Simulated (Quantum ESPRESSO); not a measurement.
## Band extrema and thermoelectric coefficients of PbS

How do electrons and holes move in PbS? Find the band edges, their curvature and the transport coefficients against doping.

Program: Quantum ESPRESSO 7.5. Level of theory: DFT PBEsol, scalar-relativistic, plane waves, GBRV ultrasoft pseudopotentials. Results are calculated unless marked as measured.

### 1. Set-up

It takes space group Fm-3m (No. 225, cubic). Conventional cell: a = 5.936 Å, b = 5.936 Å, c = 5.936 Å, α = 90.00°, β = 90.00°, γ = 90.00°. Nearest to S lie 6 Pb at 2.97 Å. Nearest to Pb lie 6 S at 2.97 Å. Farther neighbours and most contacts between anions are not listed.

### 2. A first look on a coarse mesh

A cheap first run: it tells metal from semiconductor and sets the mesh and the occupations of what follows.

Input file probe.in:

```
&control
   calculation = 'scf'
   prefix = 'x'
   outdir = './tmp'
   pseudo_dir = './pseudo'
   tprnfor = .true.
   tstress = .true.
   verbosity = 'high'
/
&system
   ibrav = 0
   nat = 2
   ntyp = 2
   ecutwfc = 40.0
   ecutrho = 240.0
   occupations = 'smearing'
   smearing = 'gaussian'
   degauss = 0.01
/
&electrons
   conv_thr = 1.0d-07
   mixing_beta = 0.7
   electron_maxstep = 100
/
ATOMIC_SPECIES
 S      32.0600  S.upf
 Pb    207.2000  Pb.upf
CELL_PARAMETERS angstrom
     0.000000000    2.968000000    2.968000000
     2.968000000    0.000000000    2.968000000
     2.968000000    2.968000000    0.000000000
ATOMIC_POSITIONS crystal
 S      0.000000000   0.000000000   0.000000000
 Pb     0.500000000   0.500000000   0.500000000
K_POINTS automatic
 6 6 6 0 0 0
```

Command:

```
OMP_NUM_THREADS=1 mpirun -n 4 pw.x -nk 4 -in probe.in > probe.out
```

Log:

```text
Program PWSCF v.7.5

     This program is part of the open-source Quantum ESPRESSO suite
     for quantum simulation of materials; please cite
         "P. Giannozzi et al., J. Phys.:Condens. Matter 21 395502 (2009);
         "P. Giannozzi et al., J. Phys.:Condens. Matter 29 465901 (2017);
         "P. Giannozzi et al., J. Chem. Phys. 152 154105 (2020);
     in publications or presentations arising from this work. More details at

     Message from routine setup:
     using ibrav=0 with symmetry is DISCOURAGED, use correct ibrav instead

     G-vector sticks info
     --------------------
     sticks:   dense  smooth     PW     G-vecs:    dense   smooth      PW
     Sum        1039     685    211                22219    12039    2085

     Using Slab Decomposition

     bravais-lattice index     =            0
     lattice parameter (alat)  =       7.9319  a.u.
     unit-cell volume          =     352.8729 (a.u.)^3
     number of atoms/cell      =            2
     number of atomic types    =            2
     number of electrons       =        20.00
     number of Kohn-Sham states=           14
     kinetic-energy cutoff     =      40.0000  Ry
     charge density cutoff     =     240.0000  Ry
     scf convergence threshold =      1.0E-07
     mixing beta               =       0.7000
     number of iterations used =            8  plain     mixing
     Exchange-correlation= SLA  PW   PSX  PSC
                           (   1   4  10   8   0   0   0)

     celldm(1)=   7.931910  celldm(2)=   0.000000  celldm(3)=   0.000000
     celldm(4)=   0.000000  celldm(5)=   0.000000  celldm(6)=   0.000000

     crystal axes: (cart. coord. in units of alat)
               a(1) = (   0.000000   0.707107   0.707107 )
               a(2) = (   0.707107   0.000000   0.707107 )
               a(3) = (   0.707107   0.707107   0.000000 )

     reciprocal axes: (cart. coord. in units 2 pi/alat)
               b(1) = ( -0.707107  0.707107  0.707107 )
               b(2) = (  0.707107 -0.707107  0.707107 )
               b(3) = (  0.707107  0.707107 -0.707107 )

     PseudoPot. # 1 for S  read from file:
     ./pseudo/S.upf
     Pseudo is Ultrasoft + core correction, Zval =  6.0
     Using radial grid of  907 points,  6 beta functions with:
                l(1) =   0
                l(2) =   0
                l(3) =   1
                l(4) =   1
                l(5) =   2
                l(6) =   2
     Q(r) pseudized with  8 coefficients,  rinner =    1.300   1.300   1.300
                                                       1.300   1.300

     PseudoPot. # 2 for Pb read from file:
     ./pseudo/Pb.upf
     Pseudo is Ultrasoft + core correction, Zval = 14.0
     Using radial grid of  899 points,  6 beta functions with:
                l(1) =   0
                l(2) =   0
                l(3) =   1
                l(4) =   1
                l(5) =   2
                l(6) =   2
     Q(r) pseudized with  6 coefficients,  rinner =    1.000   1.000   1.000
                                                       1.000   1.000

     atomic species   valence    mass     pseudopotential
     S                 6.00    32.06000     S ( 1.00)
     Pb               14.00   207.20000     Pb( 1.00)

     48 Sym. Ops., with inversion, found

                                    s                        frac. trans.

      isym =  1     identity

 cryst.   s( 1) = (     1          0          0      )
                  (     0          1          0      )
                  (     0          0          1      )

 cart.    s( 1) = (  1.0000000 -0.0000000  0.0000000 )
                  ( -0.0000000  1.0000000  0.0000000 )
                  ( -0.0000000  0.0000000  1.0000000 )

      isym =  2     180 deg rotation - cart. axis [0,0,1]

 cryst.   s( 2) = (     0          1         -1      )
                  (     1          0         -1      )
                  (     0          0         -1      )

 cart.    s( 2) = ( -1.0000000  0.0000000  0.0000000 )
                  (  0.0000000 -1.0000000  0.0000000 )
                  (  0.0000000 -0.0000000  1.0000000 )

      isym =  3     180 deg rotation - cart. axis [0,1,0]

 cryst.   s( 3) = (     0         -1          1      )
                  (     0         -1          0      )
                  (     1         -1          0      )

 cart.    s( 3) = ( -1.0000000 -0.0000000 -0.0000000 )
                  (  0.0000000  1.0000000 -0.0000000 )
                  (  0.0000000  0.0000000 -1.0000000 )

      isym =  4     180 deg rotation - cart. axis [1,0,0]

 cryst.   s( 4) = (    -1          0          0      )
                  (    -1          0          1      )
                  (    -1          1          0      )

 cart.    s( 4) = (  1.0000000  0.0000000 -0.0000000 )
                  ( -0.0000000 -1.0000000 -0.0000000 )
                  ( -0.0000000 -0.0000000 -1.0000000 )

      isym =  5     180 deg rotation - cart. axis [1,1,0]

 cryst.   s( 5) = (    -1          0          1      )
[...]
cart.    s( 5) = ( -0.0000000  1.0000000 -0.0000000 )
[...]
isym =  6     180 deg rotation - cart. axis [1,-1,0]

 cryst.   s( 6) = (     0         -1          0      )
[...]
cart.    s( 6) = (  0.0000000 -1.0000000 -0.0000000 )
[...]
isym =  7      90 deg rotation - cart. axis [0,0,-1]

 cryst.   s( 7) = (     0          1          0      )
[...]
cart.    s( 7) = (  0.0000000  1.0000000  0.0000000 )
[...]
isym =  8      90 deg rotation - cart. axis [0,0,1]

 cryst.   s( 8) = (     1          0         -1      )
[...]
cart.    s( 8) = ( -0.0000000 -1.0000000  0.0000000 )
[...]
isym =  9     180 deg rotation - cart. axis [1,0,1]

 cryst.   s( 9) = (    -1          1          0      )
[...]
cart.    s( 9) = (  0.0000000  0.0000000  1.0000000 )
[...]
isym = 10     180 deg rotation - cart. axis [-1,0,1]

 cryst.   s(10) = (     0          0         -1      )
[...]
cart.    s(10) = ( -0.0000000  0.0000000 -1.0000000 )
[...]
isym = 11      90 deg rotation - cart. axis [0,1,0]

 cryst.   s(11) = (     0          0          1      )
[...]
cart.    s(11) = ( -0.0000000 -0.0000000  1.0000000 )
[...]
isym = 12      90 deg rotation - cart. axis [0,-1,0]

 cryst.   s(12) = (     1         -1          0      )
[...]
5.9527   7.3695  10.7249  13.2166  13.2166  13.7357

     occupation numbers
     1.0000   1.0000   1.0000   1.0000   1.0000   1.0000   1.0000   1.0000
     1.0000   1.0000   0.0000   0.0000   0.0000   0.0000

          k = 0.3536 0.1179-0.1179 (  1498 PWs)   bands (ev):

    -8.3341  -8.3031  -8.2888  -8.2700  -8.2571  -4.3113   0.7718   5.8306
     5.8687   7.0194  10.4293  12.1512  12.4573  14.2239

     occupation numbers
     1.0000   1.0000   1.0000   1.0000   1.0000   1.0000   1.0000   1.0000
     1.0000   1.0000   0.0000   0.0000   0.0000   0.0000

          k =-0.2357-0.4714 0.4714 (  1509 PWs)   bands (ev):

    -8.3436  -8.3016  -8.2914  -8.2631  -8.2472  -3.7709  -0.1099   5.4799
     6.1066   7.0136  10.1697  11.3327  11.9039  15.6255

     occupation numbers
     1.0000   1.0000   1.0000   1.0000   1.0000   1.0000   1.0000   1.0000
     1.0000   1.0000   0.0000   0.0000   0.0000   0.0000

          k =-0.1179-0.3536 0.3536 (  1509 PWs)   bands (ev):

    -8.3289  -8.3060  -8.2880  -8.2613  -8.2604  -3.9196   0.0447   5.1616
     6.5950   7.7387   9.5869  10.7078  12.2809  16.4514

     occupation numbers
     1.0000   1.0000   1.0000   1.0000   1.0000   1.0000   1.0000   1.0000
     1.0000   1.0000   0.0000   0.0000   0.0000   0.0000

          k = 0.0000-0.2357 0.2357 (  1502 PWs)   bands (ev):

[...]
occupation numbers
[...]
k = 0.4714 0.0000-0.0000 (  1527 PWs)   bands (ev):

[...]
occupation numbers
[...]
k =-0.1179-0.5893 0.5893 (  1511 PWs)   bands (ev):

[...]
occupation numbers
[...]
k =-0.0000-0.4714 0.4714 (  1516 PWs)   bands (ev):

[...]
occupation numbers
[...]
k =-0.7071 0.0000 0.0000 (  1524 PWs)   bands (ev):

    -8.4401  -8.3242  -8.2578  -8.2364  -8.2364  -3.4308   1.2206   3.2239
[...]
occupation numbers
     1.0000   1.0000   1.0000   1.0000   1.0000   1.0000   1.0000   1.0000
[...]
k =-0.2357-0.4714 0.7071 (  1508 PWs)   bands (ev):

    -8.3635  -8.2993  -8.2887  -8.2574  -8.2532  -3.8184   0.4066   4.7962
[...]
occupation numbers
     1.0000   1.0000   1.0000   1.0000   1.0000   1.0000   1.0000   1.0000
     1.0000   1.0000   0.0000   0.0000   0.0000   0.0000

          k =-0.1179-0.3536 0.5893 (  1512 PWs)   bands (ev):

    -8.3744  -8.2938  -8.2783  -8.2758  -8.2438  -3.5160   0.1766   4.4673
     4.7195   7.4336  10.2463  12.5248  12.8504  16.3576

     occupation numbers
     1.0000   1.0000   1.0000   1.0000   1.0000   1.0000   1.0000   1.0000
     1.0000   1.0000   0.0000   0.0000   0.0000   0.0000

          k =-0.7071 0.2357 0.0000 (  1510 PWs)   bands (ev):

    -8.4081  -8.3033  -8.2746  -8.2594  -8.2364  -3.4000   0.6314   3.5946
     4.4670   6.6511  11.5593  12.6179  13.4895  15.2456

     occupation numbers
     1.0000   1.0000   1.0000   1.0000   1.0000   1.0000   1.0000   1.0000
     1.0000   1.0000   0.0000   0.0000   0.0000   0.0000

     the Fermi energy is     8.5826 ev

!    total energy              =    -187.97984377 Ry
     estimated scf accuracy    <       0.00000004 Ry
     smearing contrib. (-TS)   =      -0.00007837 Ry
     internal energy E=F+TS    =    -187.97976540 Ry

     The total energy is F=E-TS. E is the sum of the following terms:
     one-electron contribution =     -36.93983358 Ry
     hartree contribution      =      31.48773302 Ry
     xc contribution           =     -71.38234244 Ry
     ewald contribution        =    -111.14532240 Ry

     convergence has been achieved in   7 iterations

     negative rho (up, down):  1.603E-02 0.000E+00

     Forces acting on atoms (cartesian axes, Ry/au):

     atom    1 type  1   force =     0.00000000   -0.00000000    0.00000000
     atom    2 type  2   force =     0.00000000    0.00000000    0.00000000
     The non-local contrib.  to forces
     atom    1 type  1   force =     0.00000000    0.00000000    0.00000000
     atom    2 type  2   force =     0.00000000    0.00000000    0.00000000
     The ionic contribution  to forces
     atom    1 type  1   force =     0.00000000    0.00000000    0.00000000
     atom    2 type  2   force =     0.00000000   -0.00000000    0.00000000
     The local contribution  to forces
     atom    1 type  1   force =     0.00000000    0.00000000   -0.00000000
     atom    2 type  2   force =    -0.00000000   -0.00000000   -0.00000000
     The core correction contribution to forces
     atom    1 type  1   force =     0.00000000   -0.00000000    0.00000000
     atom    2 type  2   force =    -0.00000000    0.00000000   -0.00000000
     The Hubbard contrib.    to forces
     atom    1 type  1   force =     0.00000000    0.00000000    0.00000000
     atom    2 type  2   force =     0.00000000    0.00000000    0.00000000
     The SCF correction term to forces
     atom    1 type  1   force =     0.00000000    0.00000000    0.00000000
     atom    2 type  2   force =     0.00000000    0.00000000   -0.00000000

     Total force =     0.000000     Total SCF correction =     0.000000

     Computing stress (Cartesian axis) and pressure

     negative rho (up, down):  1.603E-02 0.000E+00
          total   stress  (Ry/bohr**3)                   (kbar)     P=      -11.48
  -0.00007803  -0.00000000  -0.00000000          -11.48       -0.00       -0.00
  -0.00000000  -0.00007803  -0.00000000           -0.00      -11.48       -0.00
  -0.00000000  -0.00000000  -0.00007803           -0.00       -0.00      -11.48

     kinetic stress (kbar)   9285.22     -0.00     -0.00
                               -0.00   9285.22     -0.00
                               -0.00     -0.00   9285.22

     local   stress (kbar)    532.67     -0.00      0.00
                               -0.00    532.67     -0.00
                                0.00     -0.00    532.67

     nonloc. stress (kbar)   5722.72      0.00      0.00
                                0.00   5722.72      0.00
                                0.00      0.00   5722.72

     hartree stress (kbar)   4375.52      0.00      0.00
                                0.00   4375.52      0.00
                                0.00      0.00   4375.52

     exc-cor stress (kbar)  17135.91      0.00     -0.00
                                0.00  17135.91     -0.00
                               -0.00     -0.00  17135.91

     corecor stress (kbar) -21618.82     -0.00      0.00
                               -0.00 -21618.82     -0.00
                                0.00     -0.00 -21618.82

     ewald   stress (kbar) -15444.69      0.00      0.00
                                0.00 -15444.69      0.00
                                0.00      0.00 -15444.69

     hubbard stress (kbar)      0.00      0.00      0.00
                                0.00      0.00      0.00
                                0.00      0.00      0.00

     DFT-D   stress (kbar)      0.00      0.00      0.00
[...]
XDM     stress (kbar)      0.00      0.00      0.00
[...]
dft-nl  stress (kbar)      0.00      0.00      0.00
                                0.00      0.00      0.00
                                0.00      0.00      0.00

     TS-vdW  stress (kbar)      0.00      0.00      0.00
                                0.00      0.00      0.00
                                0.00      0.00      0.00

     MDB     stress (kbar)      0.00      0.00      0.00
                                0.00      0.00      0.00
                                0.00      0.00      0.00

     3D-RISM stress (kbar)      0.00      0.00      0.00
                                0.00      0.00      0.00
                                0.00      0.00      0.00

     Writing all to output data dir ./tmp/x.save/ :
     XML data file, charge density, pseudopotentials, collected wavefunctions

   JOB DONE.
```

Run time: 3.1 s. Hardware: 4 MPI ranks of AMD EPYC 9R14 (Zen 4), shared host; peak memory 0.08 GiB.

This step gave:

```
free energy                  : -2557.5961 eV
energy per atom              : -1278.7978 eV
volume per atom              : 26.15 Å³
pressure                     : -1.148 GPa
gap on the ground-state mesh : 0.2695 eV
```

The cell starts stretched (-1.1 GPa), and the mesh shows a gap of 0.27 eV.

(Continued in part 2 of 5.)

[Launcher and loader lines and one remark on files are left out of these logs.]

[Logs are printed without paths, hosts, clocks, repeated set-up lines and the standing remarks that a program may print on its own settings, such as how far it seeks lower states.]

[Hosts, paths, dates, database ids (printed as entryN), source tags and the programs' standing remarks are cut or masked in the printed files.]
